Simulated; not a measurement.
## Cu-Rh-Cu stack of (111) layers: Migdal–Eliashberg transition temperature

Aim: the phonon-mediated transition temperature of Cu-Rh-Cu stack of (111) layers at ambient pressure, over a range of μ*. The cell shown first is a relaxed one, from steps not shown here.

Method: DFT PBEsol, scalar-relativistic, plane waves, PAW; PAW set soft_1.

**1. The cell after earlier relaxation steps**

The cell holds 3 atoms: 2 Cu and 1 Rh. Its edges and angles: a = 2.561 Å, b = 2.561 Å, c = 32.576 Å, α = 90.0°, β = 90.0°, γ = 120.0°. Vacuum lies along c.

**2. Coupling and resistivity: q 3×3×1, k 9×9×1, scattering 18×18×1**

The run that gives the couplings also evaluates McMillan's and Allen and Dynes's formulas and, where asked, the Eliashberg equations, over a range of μ*.

The input, input.yaml:

```yaml
crystal:
  lattice:
    - [2.5611385499, -2.7516e-06, 0.0]
    - [-1.280566892, 2.2180124226, 0.0]
    - [0.0, 0.0, 32.5757230251]
  atoms:
    - { symbol: Cu, position: [0.0, 0.0, 0.1700783996] }
    - { symbol: Rh, position: [0.3333333333, 0.6666666667, 0.2361860086] }
    - { symbol: Cu, position: [0.6666666667, 0.3333333333, 0.3022936176] }
  periodic: [true, true, false]
kpoints:
  mp_grid: { grid: [9, 9, 1] }
hamiltonian:
  xc: pbesol
  pseudopotentials: { kind: paw, paw: { folder: soft_1 }, xc_functional: pbe }
scf:
  occupations: { method: methfessel_paxton, width: 0.2 }
output:
  eigenvalues: true
phonons:
  method: dfpt
  qmesh: [3, 3, 1]
  temperatures: { t_max: 1000, t_step: 50 }
  qpath:
    path:
      - [0.0, 0.0, 0.0]
      - [0.5, 0.0, 0.0]
      - [0.33333333, 0.33333333, 0.0]
      - [0.0, 0.0, 0.0]
    npoints: 10
  electrical_resistivity:
    mesh: [18, 18, 1]
    temperatures: [20.0, 50.0, 77.0, 100.0, 150.0, 200.0, 300.0, 400.0, 600.0, 800.0]
  superconductivity: { mesh: [18, 18, 1] }
```

Started as:

```sh
$ dft run input.yaml --threads 4 --pin off --max-ram 12288MiB --backend cpu --events-out ev --progress --plain --runs-dir out
```

Numbers of over 12 decimals in the logs are rounded to 6 here.

Log:

```text
Warning: crystal.symmetry: narrowed to the stabiliser of the run's FFT grids — unitary ops 12 → 6. A phonons.method: dfpt run fills in the rows of the dynamical matrix that it does not solve by its symmetry operations, which is exact only for operations that map its FFT grids onto themselves: filled in by any other, the frequencies could depend on the order in which like atoms are typed, or, by more than the grids' own error, on where the crystal sits among the grids' points. Excluded: 6 operations. The run can therefore solve more perturbations, solve them on more k-points, or both, and cost more. [rest of the remark cut]
Engine: dft, aarch64-unknown-linux-gnu
Pseudopotentials: kind: paw
Pseudopotential: Cu, paw, valence charge 19, recommended cutoff 420 eV (normal), soft_1/Cu.paw
Pseudopotential: Rh, paw, valence charge 17, recommended cutoff 420 eV (normal), soft_1/Rh.paw
Functional definition: PBEsol
  exchange = pbesol_x
  correlation = pbesol_c
Crystal: 3 atoms, lattice volume = 185.051 Å³
Basis set: ecut = 420 eV, 3703 PW (Γ), exchange–correlation on 36×36×450 points (8 copies of the dense FFT grid, shifted against one another)
Bands: 33, of which v1, the nominal top of the filled ones, is band 28 counted from 1 (27 counted from 0)
Symmetry: 12 space group operations
k-points: 12 of 81 (irreducible under 6 space group operations, time reversal used)
Non-local potential: Cu, projectors of the file, l = 0: 3, l = 1: 2, l = 2: 3, l = 3: 1
Non-local potential: Rh, projectors of the file, l = 0: 3, l = 1: 2, l = 2: 2, l = 3: 1
PAW form: soft (Blöchl's): semilocal exchange-correlation on the pseudo side does not see the compensation charge
PAW frozen core: Cu, regenerated for the run's functional, and the local potential with it (the file was generated under x = pbe(κ = 0.804, μ = 0.219515), c = pbe(β = 0.066725))
PAW frozen core: Rh, regenerated for the run's functional, and the local potential with it (the file was generated under x = pbe(κ = 0.804, μ = 0.219515), c = pbe(β = 0.066725))
PAW one-centre angular grid: Cu, 590 points (default); XC on 64 Gauss nodes
PAW one-centre angular grid: Rh, 590 points (default); XC on 64 Gauss nodes
Initial density: superposition of atomic densities (neutral atoms: chi_scale 0, normalization atom)
Initial wavefunctions: pseudopotential atomic-orbital guess
Functional: x = pbesol(κ = 0.804, μ = 0.123457), c = pbesol(β = 0.046)
SCF iter   1: F=—  HF=-19518.085946 eV  |F-HF|=—  |Δ(HF+E_count)|=         —  Δρ=1.53e-1  dr2=3.84e1  ethr=3.10e-3  ⟨swp⟩=14.2  Hψ=3022  notcnv=0
preconditioner: auto → LDOS  [metal: Δε(μ)=0.044 eV  Ē_g=6.779 eV  σ=0.200 eV  W_gap=0.18  n_scr=22 (ndim 8)  ℏωp=15.2 eV  f_vac=0.754  D(μ)=7.03/eV (n_scr^D=26)  β→1.0]
SCF iter   2: F=—  HF=-19523.723810 eV  |F-HF|=—  |Δ(HF+E_count)|=    5.64e0  S|Δr|=    0.00e0  Δρ=1.55e-1  dr2=4.16e1  ethr=3.10e-3  ⟨swp⟩=4.8  Hψ=1376  notcnv=0  defer=4
SCF iter   3: F=—  HF=-19516.495432 eV  |F-HF|=—  |Δ(HF+E_count)|=    7.23e0  S|Δr|=    0.00e0  Δρ=7.25e-2  dr2=1.23e1  ethr=3.10e-3  ⟨swp⟩=3.1  Hψ=1070  notcnv=0  defer=9
SCF iter   4: F=—  HF=-19515.160417 eV  |F-HF|=—  |Δ(HF+E_count)|=    1.34e0  S|Δr|=    0.00e0  Δρ=2.74e-2  dr2=2.66e0  ethr=3.10e-3  ⟨swp⟩=3.4  Hψ=1035  notcnv=0  defer=9
SCF iter   5: F=—  HF=-19514.838289 eV  |F-HF|=—  |Δ(HF+E_count)|=   3.22e-1  S|Δr|=    0.00e0  Δρ=6.63e-3  dr2=2.03e-1  ethr=3.10e-3  ⟨swp⟩=2.9  Hψ=787  notcnv=0  defer=9
SCF iter   6: F=—  HF=-19514.834198 eV  |F-HF|=—  |Δ(HF+E_count)|=   4.09e-3  S|Δr|=    0.00e0  Δρ=4.52e-3  dr2=7.79e-2  ethr=3.70e-4  ⟨swp⟩=2.8  Hψ=580  notcnv=0  defer=9
SCF iter   7: F=—  HF=-19514.833794 eV  |F-HF|=—  |Δ(HF+E_count)|=   4.04e-4  S|Δr|=    0.00e0  Δρ=2.25e-3  dr2=9.23e-3  ethr=1.42e-4  ⟨swp⟩=3.0  Hψ=688  notcnv=0  defer=7
SCF iter   8: F=—  HF=-19514.832894 eV  |F-HF|=—  |Δ(HF+E_count)|=   9.00e-4  S|Δr|=    0.00e0  Δρ=1.05e-3  dr2=2.84e-3  ethr=1.68e-5  ⟨swp⟩=3.2  Hψ=812  notcnv=0  defer=7
SCF iter   9: F=—  HF=-19514.832713 eV  |F-HF|=—  |Δ(HF+E_count)|=   1.81e-4  S|Δr|=    0.00e0  Δρ=3.29e-4  dr2=1.08e-4  ethr=5.17e-6  ⟨swp⟩=3.4  Hψ=802  notcnv=0  defer=7
SCF iter  10: F=—  HF=-19514.832697 eV  |F-HF|=—  |Δ(HF+E_count)|=   1.53e-5  S|Δr|=    0.00e0  Δρ=8.87e-5  dr2=1.86e-5  ethr=1.97e-7  ⟨swp⟩=3.9  Hψ=857  notcnv=0  defer=7
[...]
SCF 1 converged in 15 iterations: F = -19514.832582 eV  dr2 = 3.23e-12
  greatest PAW one-centre occupation: 1.000 electrons in one spin orbital (limit 2), on the Cu atom at site 2 (counted from 0), in its partial waves of l = 0
phonons: the bands overlap, so this run is a metal and interpolates without the dipole-dipole term. If the crystal is really an insulator or semiconductor, its LO-TO splitting is missing
NSCF: frozen V_eff on 12 k-points
WARN: eigensolver did not converge (k=3): 1 band(s) unlocked after 2 eigensolves, warm-restarted (20 sweeps on the last) at ethr=2.73e-12 eV (storage-precision floor; scheduled 1.00e-12 eV) (lowest unlocked band 32, counted from 0; max residual 5.30e-5 eV among the unlocked bands, 5.30e-5 eV over every band; other slots of this pass that fall short are told together in one closing line; warning suppressed until the next SCF loop or pass starts)
WARN: eigensolver did not converge in 3 slots of this pass, the one above among them; of largest residual over every band (k=9): 1 band(s) unlocked (lowest unlocked band 32, counted from 0; max residual 4.06e-4 eV among the unlocked bands, 4.06e-4 eV over every band); of lowest unlocked band (k=3): band 32
NSCF: frozen V_eff on 41 k-points
DFPT response loops at q = (0, 0, 0) (fractional): preconditioner auto → none (partly filled bands, converged f_vac=0.757); β = 0.50; Broyden in place of MSR1
NSCF: frozen V_eff on 162 k-points
DFPT response loops at q = (0, 0.333333, 0) (fractional): mixed as the last ones told, above
NSCF: frozen V_eff on 162 k-points
DFPT response loops at q = (0.333333, 0.333333, 0) (fractional): mixed as the last ones told, above
k-points: 12 of 81
[...]
SCF iter   6: F=—  HF=-19514.834198 eV  |F-HF|=—  |Δ(HF+E_count)|=   4.09e-3  S|Δr|=    0.00e0  Δρ=4.52e-3  dr2=7.79e-2  ethr=3.70e-4  ⟨swp⟩=2.8  Hψ=580  notcnv=0  defer=9
SCF iter   7: F=—  HF=-19514.833794 eV  |F-HF|=—  |Δ(HF+E_count)|=   4.04e-4  S|Δr|=    0.00e0  Δρ=2.25e-3  dr2=9.23e-3  ethr=1.42e-4  ⟨swp⟩=3.0  Hψ=688  notcnv=0  defer=7
SCF iter   8: F=—  HF=-19514.832894 eV  |F-HF|=—  |Δ(HF+E_count)|=   9.00e-4  S|Δr|=    0.00e0  Δρ=1.05e-3  dr2=2.84e-3  ethr=1.68e-5  ⟨swp⟩=3.2  Hψ=812  notcnv=0  defer=7
[...]
100.00      2.2823e1              no      2.2823e1      2.2823e1      0.0000e0        3.4520e1          2.3655e1
    150.00      3.7736e1              no      3.7736e1      3.7736e1      0.0000e0        5.5148e1          3.9189e1
    200.00      5.2178e1              no      5.2178e1      5.2178e1      0.0000e0        7.4869e1          5.4060e1
    300.00      7.9577e1              no      7.9577e1      7.9577e1      0.0000e0        1.1172e2          8.1651e1
    400.00      1.0505e2              no      1.0505e2      1.0505e2      0.0000e0        1.4579e2          1.0654e2
    600.00      1.5197e2              no      1.5197e2      1.5197e2      0.0000e0        2.0964e2          1.5093e2
    800.00      1.9540e2              no      1.9540e2      1.9540e2      0.0000e0        2.7131e2          1.9118e2
  sheet resistance at 20 K: 2.185 Ω
  mean free path at 20 K (of a tensor half of its trace): 555 nm by what each carries, 286 by the Fermi surface alone
  Hall coefficient in a weak field at 20 K (along the normal): 3.167e-10 m³/C (as a tensor it moves by 41.4 % between the two finest meshes); by each state's relaxation time: 3.367e-10 m³/C; by a constant relaxation time: 3.313e-10 m³/C
  sheet resistance at 50 K: 24.27 Ω
  mean free path at 50 K (of a tensor half of its trace): 40.7 nm by what each carries, 25.8 by the Fermi surface alone
  Hall coefficient in a weak field at 50 K (along the normal): 4.313e-10 m³/C (as a tensor it moves by 28.6 % between the two finest meshes); by each state's relaxation time: 3.266e-10 m³/C; by a constant relaxation time: 3.335e-10 m³/C
  sheet resistance at 77 K: 48.70 Ω
  mean free path at 77 K (of a tensor half of its trace): 18.6 nm by what each carries, 12.8 by the Fermi surface alone
  Hall coefficient in a weak field at 77 K (along the normal): 4.533e-10 m³/C (as a tensor it moves by 30.8 % between the two finest meshes); by each state's relaxation time: 3.217e-10 m³/C; by a constant relaxation time: 3.364e-10 m³/C
  sheet resistance at 100 K: 70.06 Ω
  mean free path at 100 K (of a tensor half of its trace): 12.5 nm by what each carries, 8.93 by the Fermi surface alone
  Hall coefficient in a weak field at 100 K (along the normal): 4.740e-10 m³/C (as a tensor it moves by 31.4 % between the two finest meshes); by each state's relaxation time: 3.285e-10 m³/C; by a constant relaxation time: 3.392e-10 m³/C
  sheet resistance at 150 K: 115.8 Ω
  mean free path at 150 K (of a tensor half of its trace): 7.37 nm by what each carries, 5.40 by the Fermi surface alone
  Hall coefficient in a weak field at 150 K (along the normal): 5.078e-10 m³/C (as a tensor it moves by 31.3 % between the two finest meshes); by each state's relaxation time: 3.453e-10 m³/C; by a constant relaxation time: 3.454e-10 m³/C
  sheet resistance at 200 K: 160.2 Ω
  mean free path at 200 K (of a tensor half of its trace): 5.30 nm by what each carries, 3.91 by the Fermi surface alone
  Hall coefficient in a weak field at 200 K (along the normal): 5.325e-10 m³/C (as a tensor it moves by 31.0 % between the two finest meshes); by each state's relaxation time: 3.595e-10 m³/C; by a constant relaxation time: 3.507e-10 m³/C
  sheet resistance at 300 K: 244.3 Ω
  mean free path at 300 K (of a tensor half of its trace): 3.50 nm by what each carries, 2.56 by the Fermi surface alone
  Hall coefficient in a weak field at 300 K (along the normal): 5.752e-10 m³/C (as a tensor it moves by 30.8 % between the two finest meshes); by each state's relaxation time: 3.829e-10 m³/C; by a constant relaxation time: 3.571e-10 m³/C
  sheet resistance at 400 K: 322.5 Ω
  mean free path at 400 K (of a tensor half of its trace): 2.69 nm by what each carries, 1.94 by the Fermi surface alone
  Hall coefficient in a weak field at 400 K (along the normal): 6.044e-10 m³/C (as a tensor it moves by 31.6 % between the two finest meshes); by each state's relaxation time: 3.935e-10 m³/C; by a constant relaxation time: 3.580e-10 m³/C
  sheet resistance at 600 K: 466.5 Ω
  mean free path at 600 K (of a tensor half of its trace): 1.94 nm by what each carries, 1.34 by the Fermi surface alone
  Hall coefficient in a weak field at 600 K (along the normal): 5.792e-10 m³/C (as a tensor it moves by 35.4 % between the two finest meshes); by each state's relaxation time: 3.493e-10 m³/C; by a constant relaxation time: 3.463e-10 m³/C
  sheet resistance at 800 K: 599.8 Ω
  mean free path at 800 K (of a tensor half of its trace): 1.59 nm by what each carries, 1.04 by the Fermi surface alone
  Hall coefficient in a weak field at 800 K (along the normal): 4.661e-10 m³/C (as a tensor it moves by 44.0 % between the two finest meshes); by each state's relaxation time: 2.466e-10 m³/C; by a constant relaxation time: 3.236e-10 m³/C
  the resistivity times a path that all electrons share, by the Fermi surface of the deck's mesh alone (half of the trace): 2.038e-15 Ω·m²
  not converged in the mesh (λ; λ_tr; the resistivity at 20 K by 22.15 %; the resistivity at 50 K by 22.59 %; the resistivity at 77 K by 20.87 %; the resistivity at 100 K by 19.99 %; the resistivity at 150 K by 19.09 %; the resistivity at 200 K by 18.69 %; the resistivity at 300 K by 17.86 %; the resistivity at 400 K by 16.70 %; the resistivity at 600 K by 14.48 %; the resistivity at 800 K by 12.98 %): between neighb [...]
  vibrations of 9 cells: unjudged by the run; compare a larger repeat
  the changes of the potential over all sites missed a rigid shift's by 0.09 % (the site terms' by 0.02 %)
--- Superconductivity: potentials and phonons of a 3×3×1 supercell ---
           mesh         λ    ħω_log (meV)  μ* declared at (meV)
        18×18×1    0.7920           9.282               12.742
          9×9×1    0.6579           9.354               12.983
  λ by the species' shares of the modes' patterns: Cu 0.2697, Rh 0.5223
  with the Fermi level up to 35.2 meV (the hardest mode) off, states and modes as they are: density of states 1.5482 to 1.8833 /eV of one spin and cell, λ 0.7490 to 0.7993
  transition temperature on the deck's mesh (K), isotropic and anisotropic, restricted to the Fermi surface (FSR) and over the full bandwidth (FBW), and the last with the density of states resolved in a narrower window:
        μ*   McMillan   Allen–Dynes      iso. FSR      iso. FBW    aniso. FSR    aniso. FBW  narrow window
      0.08      5.622         5.936         5.500         5.433         7.107         7.094          7.077
      0.10      4.944         5.193         4.732         4.680         6.380         6.387          6.368
      0.12      4.294         4.490         4.024         3.985         5.702         5.726          5.704
      0.13      3.981         4.154         3.693         3.659         5.380         5.412          5.390
      0.14      3.676         3.829         3.378         3.349         5.071         5.110          5.086
      0.16      3.094         3.213         2.795         2.774         4.489         4.540          4.515
      0.20      2.060         2.128         1.820         1.809         3.466         3.533          3.506
  isotope coefficients −∂ln Tc/∂ln M under μ* = 0.13, the force constants as they are, of the isotropic transitions restricted to the Fermi surface and over the full bandwidth: Cu 0.084 and 0.083, Rh 0.342 and 0.337
  gaps at the Fermi level over the full bandwidth under μ* = 0.1, 1.597 K: 0.199 to 1.623 meV
  gaps at the Fermi level over the full bandwidth under μ* = 0.13, 1.353 K: 0.102 to 1.372 meV
  gaps at the Fermi level over the full bandwidth under μ* = 0.16, 1.135 K: 0.029 to 1.148 meV
  not converged in the mesh (λ, the transition temperature): between neighbouring meshes, the two finest first, λ moves by 16.93 % and the anisotropic transition temperature over the full bandwidth at μ* = 0.13 by 21.60 %; converged means that the two finest part by at most 2.00 % and 5.00 %
  vibrations of 9 cells: unjudged by the run; compare a larger repeat
  the changes of the potential over all sites missed a rigid shift's by 0.09 % (the site terms' by 0.02 %)
[key lines of the parts left out:]
SCF converged after 15 iterations
Free energy (F): -19514.832582 eV
Fermi energy:    -5.297243 eV
```

Run time: 4.2 min. Hardware: 4 threads of Arm Neoverse V2, shared host; peak memory 2.4 GiB.

In the SCF lines HF is the Harris–Foulkes energy and dr2 the Hartree energy of the density residual, in eV; the loop may stop once dr2 is under the threshold and the program's other checks hold. Hψ counts applications of the Hamiltonian.

Numbers from this step:

```
metallic on mesh                                                               : yes
gap on the k-mesh                                                              : 0 eV
zero point energy                                                              : 0.08444 eV/cell
share of imaginary modes in the plain interpolation between solved wavevectors : 0
highest frequency, solved or plainly interpolated                              : 284 cm⁻¹
cell height                                                                    : 32.58 Å
sheet resistance 300K                                                          : 244.3 Ω/square, mean in the plane
resistivity at 300 K                                                           : 79.58 μΩ cm, mean of the axes, of the whole cell with its vacuum
coupling constant λ                                                            : 0.792
density of states at the Fermi level                                           : 1.821 states/eV a spin and cell
log mean phonon energy ħω_log                                                  : 9.282 meV
transport coupling constant λ_tr                                               : 1.315, 1.315, 0 (xx, yy, zz)
Drude plasma energy                                                            : 3.602, 3.602, 0 eV (xx, yy, zz), of the whole cell with its vacuum
second-moment phonon energy ħω₂                                                : 12.74 meV
```

Transition temperatures:

```tsv
μ*	McMillan Tc (K)	Allen–Dynes Tc (K)	isotropic Fermi-surface Tc (K)	isotropic full bandwidth Tc (K)	anisotropic Fermi-surface Tc (K)	anisotropic full bandwidth Tc (K)	anisotropic narrow window Tc (K)
0.08	5.62	5.94	5.5	5.43	7.11	7.09	7.08
0.1	4.94	5.19	4.73	4.68	6.38	6.39	6.37
0.12	4.29	4.49	4.02	3.98	5.7	5.73	5.7
0.13	3.98	4.15	3.69	3.66	5.38	5.41	5.39
0.14	3.68	3.83	3.38	3.35	5.07	5.11	5.09
0.16	3.09	3.21	2.8	2.77	4.49	4.54	4.51
0.2	2.06	2.13	1.82	1.81	3.47	3.53	3.51
```

(Continued in part 2 of 2.)

[Logs are printed without paths, hosts, clocks, repeated set-up lines and the standing remarks that a program may print on its own settings, such as how far it seeks lower states.]

[Hosts, paths, dates, database ids (printed as entryN), source tags and the programs' standing remarks are cut or masked in the printed files.]
